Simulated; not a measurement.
# Ca on Cu(111): change of the work function

How does Ca on the top site change the work function of Cu(111) as the layer fills?

Calculated with an electronic-structure code; plane-wave DFT, RPBE, built-in PAW, in the first sound run; inputs show where later runs differ.

Report form: the programs' logs are mostly left out.

### 1. Set-up

The cell holds 4 atoms: 4 Cu. Cell: a = 2.553 Å, b = 2.553 Å, c = 24.253 Å, α = 90.0°, β = 90.0°, γ = 60.0°. Vacuum lies along c.

### 2. The clean slab

The bare slab comes first, as the zero from which every change is counted. The two lowest layers are held at bulk places and the upper ones relax. The dipole correction removes the false field that a one-sided slab makes across the periodic vacuum, so each face gets a flat vacuum level of its own.

File input.yaml:

```yaml
crystal:
  lattice:
    - [2.5526554801, 0.0, 0.0]
    - [1.27632774, 2.2106644929, 0.0]
    - [0.0, 0.0, 24.2527034153]
  atoms:
    - { symbol: Cu, position: [0.0, 0.0, 0.3710926508] }
    - { symbol: Cu, position: [0.3333333333, 0.3333333333, 0.4570308836] }
    - { symbol: Cu, position: [0.6666666667, 0.6666666667, 0.5429691164] }
    - { symbol: Cu, position: [0.0, 0.0, 0.6289073492] }
kpoints:
  mp_grid: { grid: [13, 13, 1] }
hamiltonian:
  xc: rpbe
scf:
  occupations: { method: fermi_dirac, width: 0.1 }
  convergence: { dr2_threshold: 1.0e-08 }
efield:
  axis: 3
  dipole_correction: true
  ramp_position: 0.97
  ramp_width: 0.06
relax:
  f_tol: 0.02
  max_steps: 60
  constraints: [{ sites: [0, 1] }]
output:
  write_potential: true
  write_density: true
  volumetric_format: npy
```

Started as:

```sh
$ dft run input.yaml --threads 4 --pin off --max-ram 12288MiB --backend cpu --events-out ev --progress --plain --runs-dir out
```

The job ended after 12 s (4 threads of Arm Neoverse V1, shared host; peak memory 0.47 GiB).

Relaxation path:

```csv
step,energy less that of the first step (eV),largest force component (eV/Å)
1,0.0000,0.1722
2,-0.0061,0.1005
3,-0.0092,0.0053
```

The run keeps the 6 symmetry operations that it works with, so distortions that break them were not tested.

The atoms that moved most (Å):

```csv
atom,dx,dy,dz,length
Cu4,0.000,0.000,0.093,0.093
Cu3,0.000,0.000,0.051,0.051
```

The relaxed structure:

```xyz
4
Lattice="2.5527 0.0000 0.0000 1.2763 2.2107 0.0000 0.0000 0.0000 24.2527" Properties=species:S:1:pos:R:3
Cu    0.0000    0.0000    9.0000
Cu    1.2763    0.7369   11.0842
Cu    2.5527    1.4738   13.2191
Cu    0.0000    0.0000   15.3460
```

This step gave:

* energy at zero smearing: -26520.6422 eV
* work function, upper face: 4.669 eV
* work function, lower face: 4.649 eV
* dipole along the normal: -6.40e-4 e·Å
* step between the vacuum levels: 0.02052 eV

Running mean over 2.084 Å of the planar mean; the ramp of the sawtooth is left out. Table of electron's electrostatic potential energy less the Fermi level by z:

| z (Å) | electron's electrostatic potential energy less the Fermi level (eV) |
| --- | --- |
| 3.0 | 4.65 |
| 3.5 | 4.65 |
| 4.0 | 4.65 |
| 4.5 | 4.65 |
| 5.0 | 4.64 |
| 5.5 | 4.63 |
| 6.0 | 4.59 |
| 6.5 | 4.46 |
| 7.0 | 3.97 |
| 7.5 | 1.89 |
| 8.0 | -2.82 |
| 8.5 | -7.15 |
| 9.0 | -8.56 |
| 9.5 | -8.76 |
| 10.0 | -8.82 |
| 10.5 | -8.88 |
| 11.0 | -8.89 |
| 11.5 | -8.72 |
| 12.0 | -8.43 |
| 12.5 | -8.50 |
| 13.0 | -8.80 |
| 13.5 | -8.78 |
| 14.0 | -8.47 |
| 14.5 | -8.39 |
| 15.0 | -8.57 |
| 15.5 | -8.33 |
| 16.0 | -6.05 |
| 16.5 | -1.20 |
| 17.0 | 2.89 |
| 17.5 | 4.21 |
| 18.0 | 4.54 |
| 18.5 | 4.63 |
| 19.0 | 4.66 |
| 19.5 | 4.67 |
| 20.0 | 4.67 |
| 20.5 | 4.67 |
| 21.0 | 4.67 |

The relaxation took 3 steps and lowered the energy by 0.0092 eV; the largest force on the free atoms ends at 0.0053 eV/Å.

The work function of the upper face is 4.67 eV.

### 3. Adsorbate added, k-mesh 5×5×1, coverage 0.111 ML

System of this step: Ca/Cu(111). The cell holds 37 atoms: 36 Cu and 1 Ca. Cell: a = 7.658 Å, b = 7.658 Å, c = 27.580 Å, α = 90.0°, β = 90.0°, γ = 60.0°. Vacuum lies along c.

The clean slab as it ended is repeated in the plane and the adsorbate is set on one face; the cell's size fixes the coverage, and the k-mesh shrinks with it to keep the sampling density about even. Adsorbate and upper layers relax, since the dipole depends on the height.

File input.yaml:

```yaml
crystal:
  lattice:
    - [7.6579664403, 1.0e-10, 0.0]
    - [3.8289832201, 6.6319934787, 0.0]
    - [0.0, 0.0, 27.5799600859]
  atoms:
    - { symbol: Cu, position: [0.0, 0.0, 0.326323895] }
    - { symbol: Cu, position: [0.1111111111, 0.1111111111, 0.4018945074] }
    - { symbol: Cu, position: [0.2222222222, 0.2222222222, 0.4792993279] }
    - { symbol: Cu, position: [0.0, 0.0, 0.556417052] }
    - { symbol: Cu, position: [0.0, 0.3333333333, 0.326323895] }
    - { symbol: Cu, position: [0.1111111111, 0.4444444444, 0.4018945074] }
    - { symbol: Cu, position: [0.2222222222, 0.5555555556, 0.4792993279] }
    - { symbol: Cu, position: [0.0, 0.3333333333, 0.556417052] }
    - { symbol: Cu, position: [0.0, 0.6666666667, 0.326323895] }
    - { symbol: Cu, position: [0.1111111111, 0.7777777778, 0.4018945074] }
    - { symbol: Cu, position: [0.2222222222, 0.8888888889, 0.4792993279] }
    - { symbol: Cu, position: [0.0, 0.6666666667, 0.556417052] }
    - { symbol: Cu, position: [0.3333333333, 0.0, 0.326323895] }
    - { symbol: Cu, position: [0.4444444444, 0.1111111111, 0.4018945074] }
    - { symbol: Cu, position: [0.5555555556, 0.2222222222, 0.4792993279] }
    - { symbol: Cu, position: [0.3333333333, 0.0, 0.556417052] }
    - { symbol: Cu, position: [0.3333333333, 0.3333333333, 0.326323895] }
    - { symbol: Cu, position: [0.4444444444, 0.4444444444, 0.4018945074] }
    - { symbol: Cu, position: [0.5555555556, 0.5555555556, 0.4792993279] }
    - { symbol: Cu, position: [0.3333333333, 0.3333333333, 0.556417052] }
    - { symbol: Cu, position: [0.3333333333, 0.6666666667, 0.326323895] }
    - { symbol: Cu, position: [0.4444444444, 0.7777777778, 0.4018945074] }
    - { symbol: Cu, position: [0.5555555556, 0.8888888889, 0.4792993279] }
    - { symbol: Cu, position: [0.3333333333, 0.6666666667, 0.556417052] }
    - { symbol: Cu, position: [0.6666666667, 0.0, 0.326323895] }
    - { symbol: Cu, position: [0.7777777778, 0.1111111111, 0.4018945074] }
    - { symbol: Cu, position: [0.8888888889, 0.2222222222, 0.4792993279] }
    - { symbol: Cu, position: [0.6666666667, 0.0, 0.556417052] }
    - { symbol: Cu, position: [0.6666666667, 0.3333333333, 0.326323895] }
    - { symbol: Cu, position: [0.7777777778, 0.4444444444, 0.4018945074] }
    - { symbol: Cu, position: [0.8888888889, 0.5555555556, 0.4792993279] }
    - { symbol: Cu, position: [0.6666666667, 0.3333333333, 0.556417052] }
    - { symbol: Cu, position: [0.6666666667, 0.6666666667, 0.326323895] }
    - { symbol: Cu, position: [0.7777777778, 0.7777777778, 0.4018945074] }
    - { symbol: Cu, position: [0.8888888889, 0.8888888889, 0.4792993279] }
    - { symbol: Cu, position: [0.6666666667, 0.6666666667, 0.556417052] }
    - { symbol: Ca, position: [0.0, 0.0, 0.673676105] }
kpoints:
  mp_grid: { grid: [5, 5, 1] }
hamiltonian:
  xc: rpbe
scf:
  occupations: { method: fermi_dirac, width: 0.1 }
  convergence: { dr2_threshold: 1.0e-08 }
efield:
  axis: 3
  dipole_correction: true
  ramp_position: 0.97
  ramp_width: 0.06
relax:
  f_tol: 0.02
  max_steps: 60
  constraints:
    - { sites: [0, 1, 4, 5, 8, 9, 12, 13, 16, 17, 20, 21, 24, 25, 28, 29, 32, 33] }
output:
  bader: true
  write_potential: true
  write_density: true
  volumetric_format: npy
```

Elapsed: 31 min, on 4 threads; peak memory 8.5 GiB; 2.1 h of CPU time.

The steps of the relaxation:

```
step  energy less that of the first step (eV)  largest force component (eV/Å)
   1                                   0.0000                          1.2180
   2                                  -0.2442                          1.2711
   3                                  -0.5020                          1.1786
   4                                  -0.7177                          0.8154
   5                                  -0.8571                          0.4435
   6                                  -0.9352                          0.1293
   7                                  -0.9383                          0.0252
   8                                  -0.9384                          0.0034
```

Forces are held to the 6 operations that the run works with; a distortion that breaks them can't arise in this run.

The atoms that moved most (Å):

```csv
atom,dx,dy,dz,length
Ca37,0.000,0.000,-0.976,0.976
Cu4,0.000,0.000,-0.267,0.267
Cu12,0.005,0.014,0.087,0.088
Cu24,-0.005,0.014,0.087,0.088
Cu32,0.009,-0.011,0.087,0.088
Cu16,-0.014,-0.003,0.087,0.088
Cu8,-0.009,-0.011,0.087,0.088
Cu28,0.014,-0.003,0.087,0.088
```

Final coordinates:

```
Cu Ca
1.0
     7.65797    0.00000    0.00000
     3.82898    6.63199    0.00000
     0.00000    0.00000   27.57996
Cu Ca
36 1
Direct
  0.00000 0.00000 0.32632
  0.11111 0.11111 0.40189
  0.22206 0.22206 0.48071
  0.00000 0.00000 0.54674
  0.00000 0.33333 0.32632
  0.11111 0.44444 0.40189
  0.22206 0.55588 0.48071
  0.99962 0.33165 0.55957
  0.00000 0.66667 0.32632
  0.11111 0.77778 0.40189
  0.22745 0.88627 0.47718
  0.99962 0.66873 0.55957
  0.33333 0.00000 0.32632
  0.44444 0.11111 0.40189
  0.55588 0.22206 0.48071
  0.33165 0.99962 0.55957
  0.33333 0.33333 0.32632
  0.44444 0.44444 0.40189
  0.55547 0.55547 0.48077
  0.33333 0.33333 0.55865
  0.33333 0.66667 0.32632
  0.44444 0.77778 0.40189
  0.55547 0.88905 0.48077
  0.33165 0.66873 0.55957
  0.66667 0.00000 0.32632
  0.77778 0.11111 0.40189
  0.88627 0.22745 0.47718
  0.66873 0.99962 0.55957
  0.66667 0.33333 0.32632
  0.77778 0.44444 0.40189
  0.88905 0.55547 0.48077
  0.66873 0.33165 0.55957
  0.66667 0.66667 0.32632
  0.77778 0.77778 0.40189
  0.88627 0.88627 0.47718
  0.66667 0.66667 0.55890
  0.00000 0.00000 0.63830
```

This step gave:

```
energy at zero smearing        : -240507.5809 eV
work function, upper face      : 2.187 eV
work function, lower face      : 4.673 eV
dipole along the normal        : 0.6979 e·Å
step between the vacuum levels : -2.486 eV
```

Running mean over 2.084 Å of the planar mean; the ramp of the sawtooth is left out. Electron's electrostatic potential energy less the Fermi level against z:

```csv
z (Å),electron's electrostatic potential energy less the Fermi level (eV)
4,4.67
5,4.67
6,4.62
7,3.98
8,-2.82
9,-8.57
10,-8.83
11,-8.90
12,-8.37
13,-8.78
14,-8.26
15,-8.43
16,-6.80
17,0.141
18,0.875
19,1.62
20,2.07
21,2.16
22,2.18
23,2.19
24,2.19
```

The relaxation took 8 steps and lowered the energy by 0.94 eV; the largest force on the free atoms ends at 0.0034 eV/Å.

The covered face has 2.19 eV, -2.48 eV against the clean one; the bare back face has moved by +0.02 eV, a measure of how thin the slab is.

### 4. Adsorbate added, k-mesh 7×7×1, coverage 0.25 ML

System of this step: Ca/Cu(111). The cell holds 17 atoms: 16 Cu and 1 Ca. Its edges and angles: a = 5.105 Å, b = 5.105 Å, c = 27.580 Å, α = 90.0°, β = 90.0°, γ = 60.0°. Vacuum lies along c.

Another coverage, to see how the dipoles act on each other as their distance changes.

File input.yaml:

```yaml
crystal:
  lattice:
    - [5.1053109602, 1.0e-10, 0.0]
    - [2.5526554801, 4.4213289858, 0.0]
    - [0.0, 0.0, 27.5799600859]
  atoms:
    - { symbol: Cu, position: [0.0, 0.0, 0.326323895] }
    - { symbol: Cu, position: [0.1666666667, 0.1666666667, 0.4018945074] }
    - { symbol: Cu, position: [0.3333333333, 0.3333333333, 0.4792993279] }
    - { symbol: Cu, position: [0.0, 0.0, 0.556417052] }
    - { symbol: Cu, position: [0.0, 0.5, 0.326323895] }
    - { symbol: Cu, position: [0.1666666667, 0.6666666667, 0.4018945074] }
    - { symbol: Cu, position: [0.3333333333, 0.8333333333, 0.4792993279] }
    - { symbol: Cu, position: [0.0, 0.5, 0.556417052] }
    - { symbol: Cu, position: [0.5, 0.0, 0.326323895] }
    - { symbol: Cu, position: [0.6666666667, 0.1666666667, 0.4018945074] }
    - { symbol: Cu, position: [0.8333333333, 0.3333333333, 0.4792993279] }
    - { symbol: Cu, position: [0.5, 0.0, 0.556417052] }
    - { symbol: Cu, position: [0.5, 0.5, 0.326323895] }
    - { symbol: Cu, position: [0.6666666667, 0.6666666667, 0.4018945074] }
    - { symbol: Cu, position: [0.8333333333, 0.8333333333, 0.4792993279] }
    - { symbol: Cu, position: [0.5, 0.5, 0.556417052] }
    - { symbol: Ca, position: [0.0, 0.0, 0.673676105] }
kpoints:
  mp_grid: { grid: [7, 7, 1] }
hamiltonian:
  xc: rpbe
scf:
  occupations: { method: fermi_dirac, width: 0.1 }
  convergence: { dr2_threshold: 1.0e-08 }
efield:
  axis: 3
  dipole_correction: true
  ramp_position: 0.97
  ramp_width: 0.06
relax:
  f_tol: 0.02
  max_steps: 60
  constraints: [{ sites: [0, 1, 4, 5, 8, 9, 12, 13] }]
output:
  bader: true
  dos: { projected: true, e_range: [-8, 4] }
  write_potential: true
  write_density: true
  volumetric_format: npy
  elf: true
```

It took 6.4 min on 4 threads; peak memory 2.9 GiB; 25 min of CPU time.

Relaxation path:

| step | energy less that of the first step (eV) | largest force component (eV/Å) |
| --- | --- | --- |
| 1 | 0.0000 | 0.9197 |
| 2 | -0.1559 | 0.9183 |
| 3 | -0.3518 | 0.7399 |
| 4 | -0.4938 | 0.4331 |
| 5 | -0.5968 | 0.1792 |
| 6 | -0.6155 | 0.0207 |
| 7 | -0.6157 | 0.0024 |

Forces are held to the 6 operations that the run works with; a distortion that breaks them can't arise in this run.

The atoms that moved most (Å):

```
atom      dx      dy      dz  length
Ca17   0.000   0.000  -0.867   0.867
 Cu4   0.000   0.000  -0.225   0.225
Cu12   0.000  -0.005   0.143   0.143
 Cu8  -0.004   0.002   0.143   0.143
Cu16   0.004   0.002   0.143   0.143
 Cu3   0.000   0.000   0.073   0.073
Cu15  -0.021  -0.012  -0.035   0.042
Cu11   0.000   0.024  -0.035   0.042
```

Numbers from this step:

```
energy at zero smearing        : -107904.3747 eV
work function, upper face      : 2.576 eV
work function, lower face      : 4.621 eV
dipole along the normal        : 0.2551 e·Å
step between the vacuum levels : -2.045 eV
```

Running mean over 2.084 Å of the planar mean; the ramp of the sawtooth is left out. The electron's electrostatic potential energy less the Fermi level by z:

z (Å), electron's electrostatic potential energy less the Fermi level (eV) and a bar from the least value:
```
        4       4.62 ##############################
        5       4.62 ##############################
        6       4.56 ##############################
        7       3.92 ############################
        8      -2.90 #############
        9      -8.66 #
       10      -8.90 
       11      -8.93 
       12      -8.51 #
       13      -8.81 
       14      -8.17 ##
       15      -8.39 #
       16      -7.24 ####
       17      -2.23 ###############
       18      -2.17 ###############
       19       0.16 ####################
       20       1.99 ########################
       21       2.44 #########################
       22       2.55 #########################
       23       2.57 #########################
       24       2.58 #########################
```

The density of states has structure finer than the step of the table below, so its rows give means over 0.5 eV, whole bins alone (the curve runs from -8 to 1.98 eV). Peaks (eV: height): -2.95: 84.0, -2.83: 87.9, -2.71: 120, -2.23: 74.2, -2.11: 77.5, -1.80: 86.1, -1.65: 125.

Density of states against energy, zero at the Fermi level; means over each step:

| energy (eV) | density of states (states/eV a cell) |
| --- | --- |
| -7.5 | 1.92 |
| -7.0 | 2.19 |
| -6.5 | 1.97 |
| -6.0 | 4.05 |
| -5.5 | 3.08 |
| -5.0 | 8.13 |
| -4.5 | 19.6 |
| -4.0 | 33.6 |
| -3.5 | 36.8 |
| -3.0 | 62.0 |
| -2.5 | 58.2 |
| -2.0 | 66.9 |
| -1.5 | 40.6 |
| -1.0 | 6.13 |
| -0.5 | 7.24 |
| 0.0 | 6.01 |
| 0.5 | 6.85 |
| 1.0 | 7.57 |
| 1.5 | 7.95 |

Projected DOS per atom over height of the atomic layer and energy from the Fermi level. Layers: Cu4 Cu4 Cu4 Cu4 Ca from below.

Values in states/eV, 22 rows by 5 columns, each cell a mean:
```
0.15 0.17 0.11 0.13 0.24
0.20 0.20 0.21 0.12 0.22
0.15 0.19 0.17 0.13 0.29
0.31 0.25 0.23 0.30 0.45
0.23 0.21 0.26 0.22 0.50
0.36 0.32 0.33 0.35 0.53
0.37 0.32 0.36 0.38 0.30
2.12 1.91 1.64 1.12 0.27
5.01 4.07 4.16 4.39 0.12
3.67 2.76 3.49 3.93 0.24
4.89 3.57 3.49 4.53 0.31
2.44 2.94 3.04 3.20 0.16
1.76 2.12 2.09 2.44 0.03
1.32 2.44 2.15 1.66 0.02
0.65 1.39 1.25 0.73 0.03
0.40 0.64 0.59 0.39 0.03
0.17 0.18 0.19 0.19 0.02
0.25 0.28 0.28 0.27 0.04
0.07 0.12 0.11 0.08 0.01
0.11 0.17 0.16 0.13 0.01
0.10 0.16 0.15 0.11 0.01
0.04 0.11 0.10 0.05 0.00
```
Columns: height of the atomic layer (Å) from 9 to 17.7 (not evenly spaced); rows upwards: energy from the Fermi level (eV) from -7.96 to 1.95.

Valence density in the ca plane at fractional y = 0.000, with atoms of Cu and Ca within 0.2 Å of it. It is the smooth field of the valence electrons, not physical close to the nuclei.

Values in e/Å³, 8 rows by 16 columns, each cell a mean:
```
13  1  0  0  0  0 12  1  1  3  0  0  0  0  0  0
 0  0  1  0  1  0  0  0  0  0  0  0  0  0  0  0
 1  0  1  0  1  0  1  1  0  0  0  0  0  0  0  0
24  1  0  0  0  0 13 13  0  0  0  0  0  0  0  0
13  1  0  0  0  0  7  7  0  0  0  0  0  0  0  0
 0  0  1  0  1  0  0  0  0  0  0  0  0  0  0  0
 1  0  1  0  1  0  1  0  0  1  0  0  0  0  0  0
24  1  0  0  0  0 23  2  2  4  0  0  0  0  0  0
```
Columns run along c (16.0 Å, from fractional 0.31 to 0.89 of the cell), rows up along a (5.1 Å). Atoms in or near the plane, at fractional coordinates: Cu at (0.33, 0.00), Cu at (0.55, 0.00), Cu at (0.33, 0.50), Cu at (0.56, 0.50), Ca at (0.64, 0.00).

Electrostatic potential energy in the ca plane at fractional y = 0.000, with atoms of Cu and Ca within 0.2 Å of it. With pseudopotentials it is smooth inside the atoms' cores, unlike the true potential.

Ten even steps from '0' (-51 eV) to '9' (7 eV), each cell a mean:
```
00169999999999984001687400058999999999999999
43589988999988997435898643478999999999999999
88899866799866899888999877789999999999999999
99999855799756899999999998899999999999999999
66789877899877899866799999999999999999999999
10279999999999999511379999999999999999999999
00059999999999998300169999999999999999999999
00169999999999998400169999999999999999999999
43589988999988999743589999999999999999999999
88899866799866899988999999999999999999999999
99999855799756899999999988889999999999999999
66789877899877898667998765678999999999999999
10279999999999985113798510268999999999999999
00059999999999983001687300048899999999999999
```
Columns run along c (16.0 Å, from fractional 0.31 to 0.89 of the cell; values clipped at the 3rd and 97th percentile), rows up along a (5.1 Å). Atoms in or near the plane, at fractional coordinates: Cu at (0.33, 0.00), Cu at (0.55, 0.00), Cu at (0.33, 0.50), Cu at (0.56, 0.50), Ca at (0.64, 0.00).

ELF in the ca plane at fractional y = 0.000, with atoms of Cu and Ca within 0.2 Å of it. It is the smooth field of the valence electrons, not physical close to the nuclei.

Values, 8 rows by 16 columns, each cell a mean:
```
0.41 0.21 0.21 0.23 0.21 0.22 0.40 0.22 0.51 0.82 0.20 0.29 0.22 0.05 0.01 0.00
0.20 0.20 0.18 0.19 0.17 0.19 0.20 0.28 0.18 0.31 0.09 0.33 0.18 0.04 0.00 0.00
0.20 0.20 0.17 0.20 0.17 0.19 0.19 0.21 0.22 0.11 0.26 0.33 0.12 0.03 0.00 0.00
0.57 0.22 0.24 0.24 0.24 0.23 0.38 0.38 0.25 0.32 0.40 0.29 0.10 0.02 0.00 0.00
0.41 0.21 0.21 0.23 0.21 0.22 0.29 0.30 0.26 0.28 0.38 0.30 0.10 0.02 0.00 0.00
0.20 0.20 0.18 0.19 0.18 0.19 0.21 0.24 0.18 0.07 0.18 0.34 0.14 0.03 0.00 0.00
0.20 0.20 0.17 0.20 0.17 0.20 0.20 0.25 0.27 0.54 0.10 0.32 0.19 0.04 0.01 0.00
0.57 0.22 0.25 0.24 0.24 0.23 0.55 0.23 0.57 0.82 0.25 0.29 0.23 0.05 0.01 0.00
```
Columns run along c (16.0 Å, from fractional 0.31 to 0.89 of the cell), rows up along a (5.1 Å). Atoms in or near the plane, at fractional coordinates: Cu at (0.33, 0.00), Cu at (0.55, 0.00), Cu at (0.33, 0.50), Cu at (0.56, 0.50), Ca at (0.64, 0.00).

The relaxation took 7 steps and lowered the energy by 0.62 eV; the largest force on the free atoms ends at 0.0024 eV/Å.

By hand: a sheet of dipoles makes a step −p/(ε₀A) in the electron's potential. With e/ε₀ = 180.95 V·Å, p = 0.2551 e·Å and A = 22.57 Å², that is −180.95 × (0.2551) / 22.57 = -2.045 eV, and the two vacuum levels of the run differ by -2.045 eV.

The covered face has 2.58 eV, -2.09 eV against the clean one; the bare back face has moved by -0.03 eV, a measure of how thin the slab is.

### 5. Work function against coverage

This step: plane-wave DFT, RPBE, built-in PAW; work function against coverage.

The runs are now put side by side.

Numbers from this step:

- work function of the clean face: 4.669 eV
- largest change of the work function: -2.482 eV

Work function of the covered face against coverage:

```
coverage (adsorbates/nm²)  work function of the covered face (eV)
                     0.00                                    4.67
                     1.97                                    2.19
                     4.43                                    2.58
```

The dipole per adsorbate comes from the change of the cell's dipole. Coverage, by row:

| coverage (1/nm²) | coverage (ML) | work function (eV) | change (eV) | dipole per adsorbate, positive end outwards (debye) | mean height of the added atoms over the highest substrate atom (Å) |
| --- | --- | --- | --- | --- | --- |
| 1.969 | 0.1111 | 2.187 | -2.482 | 3.38 | 2.171 |
| 4.43 | 0.25 | 2.576 | -2.093 | 1.237 | 2.224 |

(Continued in part 2 of 2.)

[Logs are printed without paths, hosts, clocks, repeated set-up lines and the standing remarks that a program may print on its own settings, such as how far it seeks lower states.]

[Hosts, paths, dates, database ids (printed as entryN), source tags and the programs' standing remarks are cut or masked in the printed files.]

[Maps of the electrostatic potential energy from the program leave out the sawtooth potential of an applied field or a dipole correction, so their vacuum need not be flat; planar profiles and work functions include it.]

[The density of states shown here was stored with 400 of the rows of the run's finer table, so its peaks can read low, often by over a quarter, or be missed, and its means over a window can be off by a tenth or more.]
